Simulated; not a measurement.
# Stretching the Ag chain started as a zigzag, part 3 of 4

Aim: how do moment and conductance of the Ag chain started as a zigzag follow its length?

DFT PBE, plane waves, PAW; relaxation of a chain's period (the session's first sound run).

So far, conductance of the lead as this run defines it (G₀): step 4 (At a set period, period over the relaxed period 0.88 …) 2.00; step 6 (period over the relaxed period 0.92, k-mesh 1×1×32) 2.00.

## 8. At a set period, period over the relaxed period 0.96, k-mesh 1×1×31

This step: DFT PBE, plane waves, PAW; channels and complex bands of a perfect chain.

The period is set to 0.96 times the relaxed one: the two rows can move towards or away from each other, so bond angles take up part of the strain.

input.yaml reads:

```yaml
crystal:
  lattice:
    - [9.0, 0.0, 0.0]
    - [0.0, 7.5, 0.0]
    - [0.0, 0.0, 2.6256966938]
  atoms:
    - { symbol: Ag, position: [0.3642446445, 0.5, 0.0], spin: 0.5 }
    - { symbol: Ag, position: [0.6357553555, 0.5, 0.5], spin: 0.5 }
magnetization:
  spin_polarized: true
kpoints:
  mp_grid: { grid: [1, 1, 31] }
scf:
  occupations: { method: fermi_dirac, width: 0.05 }
hamiltonian:
  xc: pbe
output:
  transmission:
    e_range: [-2, 2]
    de: 0.035
    kmesh: [1, 1]
    reduced_basis: true
    leads: [[0, 0]]
  stress: true
```

Started as:

```bash
> dft run input.yaml --threads 4 --pin off --max-ram 8192MiB --backend cpu --events-out ev --progress --plain --runs-dir out
```

Numbers of over 12 decimals in the logs are rounded to 6 here.

Output:

```text
[...]
Crystal: 2 atoms, lattice volume = 177.235 Å³
Basis set: ecut = 420 eV, 3491 PW (Γ)
Bands: 24, of which v1, the nominal top of the filled ones, is band 19 counted from 1 (18 counted from 0)
Symmetry: 8 space group operations
[...]
k-points: 16 of 31
[...]
Starting moments: Σ|m| = 1 μB on 2 of 2 sites
[...]
--- Transmission ---
  basis      : 595 plane waves across, 4 finite elements along
  points     : 1, standing for a mesh of 1 x 1
[...]
crystal 0  : Ag2, at the sites [0, 0], period 2.6257 Å: whole cells are its period
[...]
filled         : 11.1 meV over the level at which it is neutral
    channels       : 2.000000e0 up, 2.000000e0 down
[...]
[key lines of the parts left out:]
SCF converged after 14 iterations
Magnetization: 0.0000 μB (19.0000 up, 19.0000 down)
Free energy (F): -15179.101848 eV
Fermi energy:    -0.252139 eV
P = ⅓ Tr σ = 0.6696 GPa (6.696 kbar)
```

Wall time 53 s (4 threads of Arm Neoverse V2, shared host); peak memory 0.7 GiB.

At the computed energy nearest the Fermi level there are 2 spin-up and 2 spin-down channels, and the thermal average gives 2.00 G₀.

## 9. Strain along the wire, period over the relaxed period 1, k-mesh 1×1×30

This step: DFT PBE, plane waves, PAW; relaxation at a fixed period.

The period is set to 1.0 times the relaxed one and the atoms relax within it, as the point of reference.

input.yaml, the sections that differ from step 8:

```yaml
crystal:
  lattice:
    - [9.0, 0.0, 0.0]
    - [0.0, 7.5, 0.0]
    - [0.0, 0.0, 2.7351007227]
  atoms:
    - { symbol: Ag, position: [0.366665248, 0.5, 0.0], spin: 0.5 }
    - { symbol: Ag, position: [0.633334752, 0.5, 0.5], spin: 0.5 }
kpoints:
  mp_grid: { grid: [1, 1, 30] }
relax:
  max_steps: 40
# magnetization, scf, hamiltonian: as in step 8
# output: removed
```

Output:

```text
[...]
Crystal: 2 atoms, lattice volume = 184.619 Å³
Basis set: ecut = 420 eV, 3663 PW (Γ), exchange–correlation on 128×108×40 points (8 copies of the dense FFT grid, shifted against one another)
Bands: 24, of which v1, the nominal top of the filled ones, is band 19 counted from 1 (18 counted from 0)
Symmetry: 8 space group operations
[...]
k-points: 16 of 30
[...]
--- Forces (eV/Å), atoms counted from 1 ---
  atom   1  Ag     0.00590676     0.00000000     0.00000000
  atom   2  Ag    -0.00590676     0.00000000     0.00000000
  max |Σ_I F_I| component: 1.73e-18 eV/Å
--- Relaxed structure (2 steps of the walk, 2 accepted, 0 SCFs on fresh bases) ---
  F+E_penalty+E_count = -15179.14347727 eV   max|allowed force component| = 5.907e-3 eV/Å
  atoms:
    - { symbol: Ag, position: [0.366665, 0.5, 0.0] }
    - { symbol: Ag, position: [0.633335, 0.5, 0.500000] }
[key lines of the parts left out:]
SCF converged after 4 iterations
Magnetization: 0.0000 μB (19.0000 up, 19.0000 down)
Free energy (F): -15179.143477 eV
Fermi energy:    -0.371200 eV
```

Run time: 3.8 s. Hardware: 4 threads; peak memory 0.47 GiB; 14 s of CPU time.

No atom moved by 0.005 Å in the relaxation.

## 10. At a set period, period over the relaxed period 1, k-mesh 1×1×30

This step: DFT PBE, plane waves, PAW; channels and complex bands of a perfect chain.

The period is set to 1.0 times the relaxed one, as the point of reference.

Changes to input.yaml since step 9:

```diff
@@ -16,3 +16,9 @@
   xc: pbe
-relax:
-  max_steps: 40
+output:
+  transmission:
+    e_range: [-2, 2]
+    de: 0.035
+    kmesh: [1, 1]
+    reduced_basis: true
+    leads: [[0, 0]]
+  stress: true
```

Output:

```text
[...]
Crystal: 2 atoms, lattice volume = 184.619 Å³
Basis set: ecut = 420 eV, 3663 PW (Γ)
Bands: 24, of which v1, the nominal top of the filled ones, is band 19 counted from 1 (18 counted from 0)
Symmetry: 8 space group operations
[...]
k-points: 16 of 30
[...]
Starting moments: Σ|m| = 1 μB on 2 of 2 sites
[...]
--- Transmission ---
  basis      : 595 plane waves across, 4 finite elements along
  points     : 1, standing for a mesh of 1 x 1
[...]
crystal 0  : Ag2, at the sites [0, 0], period 2.7351 Å: whole cells are its period
[...]
filled         : 1.3 meV under the level at which it is neutral
    channels       : 2.000000e0 up, 2.000000e0 down
[...]
[key lines of the parts left out:]
SCF converged after 14 iterations
Magnetization: 0.0000 μB (19.0000 up, 19.0000 down)
Free energy (F): -15179.143517 eV
Fermi energy:    -0.371209 eV
P = ⅓ Tr σ = -0.0025 GPa (-0.025 kbar)
```

Elapsed: 53 s, on 4 threads; peak memory 0.68 GiB.

At the computed energy nearest the Fermi level there are 2 spin-up and 2 spin-down channels, and the thermal average gives 2.00 G₀.

## 11. Strain along the wire, period over the relaxed period 1.04, k-mesh 1×1×29

This step: DFT PBE, plane waves, PAW; relaxation at a fixed period.

The period is set to 1.04 times the relaxed one and the atoms relax within it: the two rows can move towards or away from each other, so bond angles take up part of the strain.

The cell differs from the one that the last finished run ended in (c 2.735 → 2.845 Å).

input.yaml, the sections that differ from step 10:

```yaml
crystal:
  lattice:
    - [9.0, 0.0, 0.0]
    - [0.0, 7.5, 0.0]
    - [0.0, 0.0, 2.8445047516]
  atoms:
    - { symbol: Ag, position: [0.366665248, 0.5, 0.0], spin: 0.5 }
    - { symbol: Ag, position: [0.633334752, 0.5, 0.5], spin: 0.5 }
kpoints:
  mp_grid: { grid: [1, 1, 29] }
relax:
  max_steps: 40
# magnetization, scf, hamiltonian: as in step 10
# output: removed
```

Output:

```text
[...]
Crystal: 2 atoms, lattice volume = 192.004 Å³
Basis set: ecut = 420 eV, 3771 PW (Γ), exchange–correlation on 128×108×40 points (8 copies of the dense FFT grid, shifted against one another)
Bands: 24, of which v1, the nominal top of the filled ones, is band 19 counted from 1 (18 counted from 0)
Symmetry: 8 space group operations
[...]
k-points: 15 of 29
[...]
--- Forces (eV/Å), atoms counted from 1 ---
  atom   1  Ag     0.00324091     0.00000000     0.00000000
  atom   2  Ag    -0.00324091     0.00000000     0.00000000
  max |Σ_I F_I| component: 4.34e-19 eV/Å
--- Relaxed structure (4 steps of the walk, 4 accepted, 0 SCFs on fresh bases) ---
  F+E_penalty+E_count = -15179.11385446 eV   max|allowed force component| = 3.241e-3 eV/Å
  atoms:
    - { symbol: Ag, position: [0.369405, 0.5, 0.0] }
    - { symbol: Ag, position: [0.630595, 0.5, 0.500000] }
[key lines of the parts left out:]
SCF converged after 2 iterations
Magnetization: 0.0000 μB (19.0000 up, 19.0000 down)
Free energy (F): -15179.113854 eV
Fermi energy:    -0.463033 eV
```

The job ended after 7.1 s (4 threads; peak memory 0.49 GiB).

The relaxation ends 2.5 meV an atom lower, with a largest force component of 0.0032 eV/Å.

## 12. The chain at a fixed length, period over the relaxed period 1.04, k-mesh 1×1×29

This step: DFT PBE, plane waves, PAW; channels and complex bands of a perfect chain.

The period is set to 1.04 times the relaxed one: the two rows can move towards or away from each other, so bond angles take up part of the strain.

input.yaml, the sections that differ from step 11:

```yaml
crystal:
  lattice:
    - [9.0, 0.0, 0.0]
    - [0.0, 7.5, 0.0]
    - [0.0, 0.0, 2.8445047516]
  atoms:
    - { symbol: Ag, position: [0.3694051807, 0.5, 0.0], spin: 0.5 }
    - { symbol: Ag, position: [0.6305948193, 0.5, 0.5], spin: 0.5 }
output:
  transmission:
    e_range: [-2, 2]
    de: 0.035
    kmesh: [1, 1]
    reduced_basis: true
    leads: [[0, 0]]
  stress: true
# magnetization, kpoints, scf, hamiltonian: as in step 11
# relax: removed
```

Output:

```text
[...]
Crystal: 2 atoms, lattice volume = 192.004 Å³
Basis set: ecut = 420 eV, 3771 PW (Γ)
Bands: 24, of which v1, the nominal top of the filled ones, is band 19 counted from 1 (18 counted from 0)
Symmetry: 8 space group operations
[...]
k-points: 15 of 29
[...]
Starting moments: Σ|m| = 1 μB on 2 of 2 sites
[...]
--- Transmission ---
  basis      : 595 plane waves across, 4 finite elements along
  points     : 1, standing for a mesh of 1 x 1
[...]
crystal 0  : Ag2, at the sites [0, 0], period 2.8445 Å: whole cells are its period
[...]
filled         : 12.3 meV under the level at which it is neutral
    channels       : 2.000000e0 up, 2.000000e0 down
[...]
[key lines of the parts left out:]
SCF converged after 15 iterations
Magnetization: 0.0000 μB (19.0000 up, 19.0000 down)
Free energy (F): -15179.113909 eV
Fermi energy:    -0.463030 eV
P = ⅓ Tr σ = -0.3649 GPa (-3.649 kbar)
```

Elapsed: 40 s, on 4 threads; peak memory 0.62 GiB; 2.4 min of CPU time.

At the computed energy nearest the Fermi level there are 2 spin-up and 2 spin-down channels, and the thermal average gives 2.00 G₀. The change of length costs 0.031 eV a cell and leaves no moment.

## 13. At a strained period, period over the relaxed period 1.08, k-mesh 1×1×28

This step: DFT PBE, plane waves, PAW; relaxation at a fixed period.

The period is set to 1.08 times the relaxed one and the atoms relax within it: the two rows can move towards or away from each other, so bond angles take up part of the strain.

The cell differs from the one that the last finished run ended in (c 2.845 → 2.954 Å).

input.yaml, the sections that differ from step 12:

```yaml
crystal:
  lattice:
    - [9.0, 0.0, 0.0]
    - [0.0, 7.5, 0.0]
    - [0.0, 0.0, 2.9539087805]
  atoms:
    - { symbol: Ag, position: [0.366665248, 0.5, 0.0], spin: 0.5 }
    - { symbol: Ag, position: [0.633334752, 0.5, 0.5], spin: 0.5 }
kpoints:
  mp_grid: { grid: [1, 1, 28] }
relax:
  max_steps: 40
# magnetization, scf, hamiltonian: as in step 12
# output: removed
```

Output:

```text
[...]
Crystal: 2 atoms, lattice volume = 199.389 Å³
Basis set: ecut = 420 eV, 3871 PW (Γ), exchange–correlation on 128×108×40 points (8 copies of the dense FFT grid, shifted against one another)
Bands: 24, of which v1, the nominal top of the filled ones, is band 19 counted from 1 (18 counted from 0)
Symmetry: 8 space group operations
[...]
k-points: 15 of 28
[...]
--- Forces (eV/Å), atoms counted from 1 ---
  atom   1  Ag     0.00219943     0.00000000     0.00000000
  atom   2  Ag    -0.00219943     0.00000000     0.00000000
  max |Σ_I F_I| component: 0.00e0 eV/Å
--- Relaxed structure (3 steps of the walk, 3 accepted, 0 SCFs on fresh bases) ---
  F+E_penalty+E_count = -15179.04612554 eV   max|allowed force component| = 2.199e-3 eV/Å
  atoms:
    - { symbol: Ag, position: [0.372208, 0.5, 0.0] }
    - { symbol: Ag, position: [0.627792, 0.5, 0.5] }
[key lines of the parts left out:]
SCF converged after 4 iterations
Magnetization: -0.0000 μB (19.0000 up, 19.0000 down)
Free energy (F): -15179.046126 eV
Fermi energy:    -0.525135 eV
```

Run time: 6.2 s. Hardware: 4 threads; peak memory 0.48 GiB.

The relaxation ends 9.2 meV an atom lower, with a largest force component of 0.0022 eV/Å.

## 14. The chain at a fixed length, period over the relaxed period 1.08, k-mesh 1×1×28

This step: DFT PBE, plane waves, PAW; channels and complex bands of a perfect chain.

The period is set to 1.08 times the relaxed one: the two rows can move towards or away from each other, so bond angles take up part of the strain.

input.yaml, the sections that differ from step 13:

```yaml
crystal:
  lattice:
    - [9.0, 0.0, 0.0]
    - [0.0, 7.5, 0.0]
    - [0.0, 0.0, 2.9539087805]
  atoms:
    - { symbol: Ag, position: [0.3722082175, 0.5, 0.0], spin: 0.5 }
    - { symbol: Ag, position: [0.6277917825, 0.5, 0.5], spin: 0.5 }
output:
  transmission:
    e_range: [-2, 2]
    de: 0.035
    kmesh: [1, 1]
    reduced_basis: true
    leads: [[0, 0]]
  stress: true
# magnetization, kpoints, scf, hamiltonian: as in step 13
# relax: removed
```

Output:

```text
[...]
Crystal: 2 atoms, lattice volume = 199.389 Å³
Basis set: ecut = 420 eV, 3871 PW (Γ)
Bands: 24, of which v1, the nominal top of the filled ones, is band 19 counted from 1 (18 counted from 0)
Symmetry: 8 space group operations
[...]
k-points: 15 of 28
[...]
Starting moments: Σ|m| = 1 μB on 2 of 2 sites
[...]
--- Transmission ---
  basis      : 595 plane waves across, 4 finite elements along
  points     : 1, standing for a mesh of 1 x 1
[...]
crystal 0  : Ag2, at the sites [0, 0], period 2.9539 Å: whole cells are its period
[...]
filled         : 13.2 meV under the level at which it is neutral
    channels       : 2.000000e0 up, 2.000000e0 down
[...]
[key lines of the parts left out:]
SCF converged after 15 iterations
Magnetization: 0.0000 μB (19.0000 up, 19.0000 down)
Free energy (F): -15179.046192 eV
Fermi energy:    -0.525116 eV
P = ⅓ Tr σ = -0.5423 GPa (-5.423 kbar)
```

The job ended after 38 s (4 threads; peak memory 0.61 GiB).

At the computed energy nearest the Fermi level there are 2 spin-up and 2 spin-down channels, and the thermal average gives 2.00 G₀. The change of length costs 0.100 eV a cell and leaves no moment.

## 15. At a strained period, period over the relaxed period 1.13, k-mesh 1×1×26

This step: DFT PBE, plane waves, PAW; relaxation at a fixed period.

The period is set to 1.13 times the relaxed one and the atoms relax within it: the two rows can move towards or away from each other, so bond angles take up part of the strain.

The cell differs from the one that the last finished run ended in (c 2.954 → 3.091 Å).

input.yaml, the sections that differ from step 14:

```yaml
crystal:
  lattice:
    - [9.0, 0.0, 0.0]
    - [0.0, 7.5, 0.0]
    - [0.0, 0.0, 3.0906638166]
  atoms:
    - { symbol: Ag, position: [0.366665248, 0.5, 0.0], spin: 0.5 }
    - { symbol: Ag, position: [0.633334752, 0.5, 0.5], spin: 0.5 }
kpoints:
  mp_grid: { grid: [1, 1, 26] }
relax:
  max_steps: 40
# magnetization, scf, hamiltonian: as in step 14
# output: removed
```

Output:

```text
[...]
Crystal: 2 atoms, lattice volume = 208.620 Å³
Basis set: ecut = 420 eV, 4085 PW (Γ), exchange–correlation on 128×108×48 points (8 copies of the dense FFT grid, shifted against one another)
Bands: 24, of which v1, the nominal top of the filled ones, is band 19 counted from 1 (18 counted from 0)
Symmetry: 8 space group operations
[...]
k-points: 14 of 26
[...]
--- Forces (eV/Å), atoms counted from 1 ---
  atom   1  Ag     0.00363099     0.00000000     0.00000000
  atom   2  Ag    -0.00363099     0.00000000     0.00000000
  max |Σ_I F_I| component: 8.67e-19 eV/Å
--- Relaxed structure (4 steps of the walk, 4 accepted, 0 SCFs on fresh bases) ---
  F+E_penalty+E_count = -15178.94120210 eV   max|allowed force component| = 3.631e-3 eV/Å
  atoms:
    - { symbol: Ag, position: [0.374993, 0.5, 0.0] }
    - { symbol: Ag, position: [0.625007, 0.5, 0.500000] }
[key lines of the parts left out:]
SCF converged after 6 iterations
Magnetization: 0.0000 μB (19.0000 up, 19.0000 down)
Free energy (F): -15178.941202 eV
Fermi energy:    -0.557479 eV
```

Elapsed: 8.6 s, on 4 threads; peak memory 0.51 GiB; 32 s of CPU time.

The relaxation ends 20 meV an atom lower, with a largest force component of 0.0036 eV/Å.

## 16. The chain at a fixed length, period over the relaxed period 1.13, k-mesh 1×1×26

This step: DFT PBE, plane waves, PAW; channels and complex bands of a perfect chain.

The period is set to 1.13 times the relaxed one: the two rows can move towards or away from each other, so bond angles take up part of the strain.

input.yaml, the sections that differ from step 15:

```yaml
crystal:
  lattice:
    - [9.0, 0.0, 0.0]
    - [0.0, 7.5, 0.0]
    - [0.0, 0.0, 3.0906638166]
  atoms:
    - { symbol: Ag, position: [0.3749934091, 0.5, 0.0], spin: 0.5 }
    - { symbol: Ag, position: [0.6250065909, 0.5, 0.5], spin: 0.5 }
output:
  transmission:
    e_range: [-2, 2]
    de: 0.035
    kmesh: [1, 1]
    reduced_basis: true
    leads: [[0, 0]]
  stress: true
# magnetization, kpoints, scf, hamiltonian: as in step 15
# relax: removed
```

Output:

```text
[...]
Crystal: 2 atoms, lattice volume = 208.620 Å³
Basis set: ecut = 420 eV, 4085 PW (Γ)
Bands: 24, of which v1, the nominal top of the filled ones, is band 19 counted from 1 (18 counted from 0)
Symmetry: 8 space group operations
[...]
k-points: 14 of 26
[...]
Starting moments: Σ|m| = 1 μB on 2 of 2 sites
[...]
--- Transmission ---
  basis      : 595 plane waves across, 4 finite elements along
  points     : 1, standing for a mesh of 1 x 1
[...]
crystal 0  : Ag2, at the sites [0, 0], period 3.0907 Å: whole cells are its period
[...]
filled         : 28.5 meV over the level at which it is neutral
    channels       : 2.000000e0 up, 2.000000e0 down
[...]
[key lines of the parts left out:]
SCF converged after 15 iterations
Magnetization: 0.0000 μB (19.0000 up, 19.0000 down)
Free energy (F): -15178.941290 eV
Fermi energy:    -0.557476 eV
P = ⅓ Tr σ = -0.6858 GPa (-6.858 kbar)
```

It took 42 s on 4 threads; peak memory 0.6 GiB.

At the computed energy nearest the Fermi level there are 2 spin-up and 2 spin-down channels, and the thermal average gives 2.00 G₀. The change of length costs 0.206 eV a cell and leaves no moment.

## 17. At a strained period, period over the relaxed period 1.2, k-mesh 1×1×25

This step: DFT PBE, plane waves, PAW; relaxation at a fixed period.

The period is set to 1.2 times the relaxed one and the atoms relax within it: the two rows can move towards or away from each other, so bond angles take up part of the strain.

The cell differs from the one that the last finished run ended in (c 3.091 → 3.282 Å).

input.yaml, the sections that differ from step 16:

```yaml
crystal:
  lattice:
    - [9.0, 0.0, 0.0]
    - [0.0, 7.5, 0.0]
    - [0.0, 0.0, 3.2821208672]
  atoms:
    - { symbol: Ag, position: [0.366665248, 0.5, 0.0], spin: 0.5 }
    - { symbol: Ag, position: [0.633334752, 0.5, 0.5], spin: 0.5 }
kpoints:
  mp_grid: { grid: [1, 1, 25] }
relax:
  max_steps: 40
# magnetization, scf, hamiltonian: as in step 16
# output: removed
```

Output:

```text
[...]
Crystal: 2 atoms, lattice volume = 221.543 Å³
Basis set: ecut = 420 eV, 4381 PW (Γ), exchange–correlation on 128×108×48 points (8 copies of the dense FFT grid, shifted against one another)
Bands: 24, of which v1, the nominal top of the filled ones, is band 19 counted from 1 (18 counted from 0)
Symmetry: 8 space group operations
[...]
k-points: 13 of 25
[...]
--- Forces (eV/Å), atoms counted from 1 ---
  atom   1  Ag     0.00821276     0.00000000     0.00000000
  atom   2  Ag    -0.00821276     0.00000000     0.00000000
  max |Σ_I F_I| component: 0.00e0 eV/Å
--- Relaxed structure (5 steps of the walk, 5 accepted, 0 SCFs on fresh bases) ---
  F+E_penalty+E_count = -15178.79954800 eV   max|allowed force component| = 8.213e-3 eV/Å
  atoms:
    - { symbol: Ag, position: [0.380804, 0.5, 0.0] }
    - { symbol: Ag, position: [0.619196, 0.5, 0.500000] }
[key lines of the parts left out:]
SCF converged after 2 iterations
Magnetization: 0.0001 μB (19.0001 up, 18.9999 down)
Free energy (F): -15178.799548 eV
Fermi energy:    -0.601512 eV
```

The job ended after 10 s (4 threads; peak memory 0.51 GiB; 39 s of CPU time).

The relaxation ends 50 meV an atom lower, with a largest force component of 0.0082 eV/Å.

(Part 3 of 4 ends here.)

[Logs are printed without paths, hosts, clocks, repeated set-up lines and the standing remarks that a program may print on its own settings, such as how far it seeks lower states.]

[Hosts, paths, dates, database ids (printed as entryN), source tags and the programs' standing remarks are cut or masked in the printed files.]
